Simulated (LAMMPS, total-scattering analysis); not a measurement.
# Bridging oxygens and Qⁿ classes in the glass 75 SiO₂ – 22 Cr₂O₃ – 3 Li₂O

The number of oxygen bridges between silicate tetrahedra bears on how a glass flows when hot, how it expands and how it resists water. A first value follows from the composition alone, by counting bonds. Here the count is made for a glass rich in chromium oxide and held against a melt-quench simulation.

The glass is best regarded as hypothetical. Cr₂O₃ dissolves poorly in silicate melts, and a real melt of this composition would be expected to hold crystals of it. The simulation cools too fast for them to form.

## Counting bonds

Let the cell hold $T$ network formers, here silicon, and $N_O$ oxygens. The first assumption is that every former has exactly four oxygen neighbours, which makes $4T$ former–oxygen bonds. The second is that every oxygen binds either two formers (bridging) or one (non-bridging). Counting atoms and then bonds gives

$$N_{BO}+N_{NBO}=N_O,\qquad 2N_{BO}+N_{NBO}=4T .$$

Twice the first equation less the second is

$$N_{NBO}=2N_O-4T=2(N_O-2T).$$

Each oxygen beyond two per silicon thus makes two non-bridging oxygens. A bridge belongs to two tetrahedra, so the mean number of bridges on a tetrahedron is

$$\bar n=\frac{2N_{BO}}{T}=\frac{4T-N_{NBO}}{T}=4-\frac{N_{NBO}}{T}.$$

The second assumption can be dropped. Let $N_k$ be the number of oxygens bound to $k$ formers, with $k$ from 0 (free oxygen) to 3 (tricluster). Then

$$N_0+N_1+N_2+N_3=N_O,\qquad N_1+2N_2+3N_3=4T,$$

and eliminating $N_2$ leaves

$$N_1+2N_0-N_3=2N_O-4T .$$

Without triclusters, each free oxygen removes two non-bridging oxygens and, since the total is fixed, adds one bridge.

## Spreading the bridges over classes

A tetrahedron with $n$ bridges is called Qⁿ. The count fixes only the mean of $n$; the spread needs a further assumption.

**Random model.** Each corner bridges independently with probability $p$. There are $\binom{4}{n}$ ways to choose the bridging corners, so

$$Q^n=\binom{4}{n}p^n(1-p)^{4-n}.$$

The mean is

$$\sum_{n=0}^{4} n\,Q^n=4p\sum_{n=1}^{4}\binom{3}{n-1}p^{n-1}(1-p)^{4-n}=4p\,[p+(1-p)]^3=4p,$$

and hence $p=\bar n/4$.

**Two-class model.** If non-bridging oxygens avoid each other, they spread as evenly as possible and only the two classes next to $\bar n$ occur. For $\bar n$ between 2 and 3, $Q^2+Q^3=1$ and $2Q^2+3Q^3=\bar n$, so $Q^3=\bar n-2$.

## Counting constraints

Connectedness can also be judged by rigidity. An atom with $r$ bonds has a half share in each bond length. For $r\ge2$, one angle fixes the first two bonds relative to each other and each further bond needs two more, $1+2(r-2)=2r-3$ in all:

$$n_c=\frac r2+(2r-3).$$

This gives 7 for a tetrahedral atom and 2 for a bridging oxygen. A non-bridging oxygen has no angle of its own, so only the ½ from its bond remains. Each atom has three degrees of freedom, which puts the rigidity threshold at three constraints an atom.

## The numbers for this glass

Chromium and lithium are both treated as modifiers, which are not counted as formers.

| quantity | symbol | value | unit | origin |
| --- | --- | --- | --- | --- |
| atoms of Si in the cell | $N_{Si}$ | 131 | – | from the composition of the simulated cell |
| atoms of O in the cell | $N_{O}$ | 382 | – | from the composition of the simulated cell |
| share of free oxygens | $f_0$ | 5.0 | % | computed [1] |
| share of oxygens with three formers | $f_3$ | 0 | % | computed [1] |

[1] Computed: LAMMPS, classical molecular dynamics, Morse and Coulomb pair potential with partial charges (Pedone and co-workers, 2006).

With $T=N_{Si}=131$, the non-bridging oxygens number

$$N_{NBO}=2\times382-4\times131=240,$$

which leaves $382-240=142$ oxygens to bridge. The non-bridging share is

$$f_{NBO}=\frac{240}{382}=62.8\ \%.$$

For each tetrahedron,

$$\frac{N_{NBO}}{T}=\frac{240}{131}=1.83,\qquad \bar n=4-1.83=2.17,\qquad p=\frac{2.17}{4}\approx0.542 .$$

The two models then give

$$Q^3_{rand}=4\times0.542^3\times(1-0.542)=29.2\ \%,$$

$$Q^3_{bin}=2.17-2=0.17=17.0\ \%.$$

The constraints, averaged over silicon and oxygen, are

$$n_c=\frac{7\times131+2\times142+\tfrac12\times240}{131+382}=2.58 .$$

## The simulated glass

The reference is classical molecular dynamics with a fitted pair potential, not an electronic-structure calculation or a measurement. Neighbours are counted within a cutoff at the first minimum of each pair distribution function.

Oxygens by number of formers bound, simulated glass (computed: LAMMPS, classical molecular dynamics, Morse and Coulomb pair potential with partial charges (Pedone and co-workers, 2006)):

| formers bound | share (%) |
| --- | --- |
| 0 | 5.00 |
| 1 | 52.9 |
| 2 | 42.1 |
| 3 or more | 0 |

Qⁿ classes over all tetrahedra, simulated glass (computed: LAMMPS, classical molecular dynamics, Morse and Coulomb pair potential with partial charges (Pedone and co-workers, 2006)):

| n | share (%) |
| --- | --- |
| 0 | 3.10 |
| 1 | 15.3 |
| 2 | 30.5 |
| 3 | 35.1 |
| 4 | 16.0 |

Some oxygens are bound to modifiers only. Dividing the extended bond count by $N_O$ and inserting the simulated shares of free oxygens and triclusters gives

$$f_1'=f_{NBO}-2f_0+f_3=62.8-2\times5.0+0=52.8\ \%.$$

| quantity | model | reference value | unit | model less reference |
| --- | --- | --- | --- | --- |
| share of non-bridging oxygens | 62.8 | 52.9 (a) | % | +9.90 |
| the same with free oxygens and triclusters counted | 52.8 | 52.9 (a) | % | −0.10 |
| mean number of bridges | 2.17 | 2.46 (a) | – | −0.290 |
| share of Q3, random model | 29.2 | 35.1 (a) | % | −5.90 |
| share of Q3, two-class model | 17.0 | 35.1 (a) | % | −18.1 |

(a) Full calculation, as in [1].

## What the misses say

The count from composition alone puts the non-bridging share 9.90 percentage points too high. Free oxygens account for this: at two non-bridging oxygens each, their 5.0 % share removes 10 points. They also explain the miss in $\bar n$, since about 19 free oxygens add as many bridges, each shared by two tetrahedra, or roughly 0.3 bridges a tetrahedron.

The agreement of the corrected share is not a second prediction. The correction takes $f_0$ from the same simulation, and the extended count is an identity once silicon is four-coordinated. What the agreement shows is that silicon has four oxygen neighbours on average in this run.

The miss of the random model in Q³ also comes mainly from $\bar n$. The slope $dQ^3/dp=4p^2(3-4p)$ is about 1 here, and the simulated $\bar n$ raises $p$ by about 0.07. That lifts Q³ by some 7 points, against a miss of 5.90. The small remainder means little in a cell of 131 tetrahedra, where moving a single tetrahedron changes a share by almost 1 point.

The two-class model fails for a different reason. With the simulated mean it would give $2.46-2=0.46$, or 46 % Q³, now too high. More tellingly, Q² and Q³ together hold only about 66 % of the simulated tetrahedra, where the model requires all of them. The near-random spread is partly a product of the method: quenching at simulation rates freezes in the disorder of a hot melt, and a slowly cooled glass could be more ordered.

The count from composition therefore gives 142 bridging oxygens and about two bridges a tetrahedron, where the simulated glass has roughly 160 bridging oxygens, spread over the tetrahedra nearly at random. The simulation bears out the bond counting but not the assumption that every oxygen binds silicon. The silicate network is well below the rigidity threshold. Free oxygens would raise $n_c$ by only about 0.1, even if they are no longer counted as network atoms.

That verdict covers the silicate part alone, and chromium is the weak point. In 100 formula units Cr₂O₃ brings 66 of the 69 oxygens that come with the modifiers, so nearly all the non-bridging oxygens are owed to it. Yet Cr³⁺ binds oxygen strongly and acts in part as a former. Its links to the tetrahedra, counted here as broken bridges, should make the whole glass stiffer than $n_c$ suggests. The same strong binding is a plausible reason for the free oxygens. They may mark the beginnings of chromium-rich regions, as the poor solubility of Cr₂O₃ would lead one to expect, but the oxygen counts alone cannot show this.

Measured cost of a run of the study that this comes from (LAMMPS, dynamics of 23944 steps in all, Li12Cr76Si131O382, 601 atoms): 58 s on 1 thread of Arm Neoverse V2, shared host.
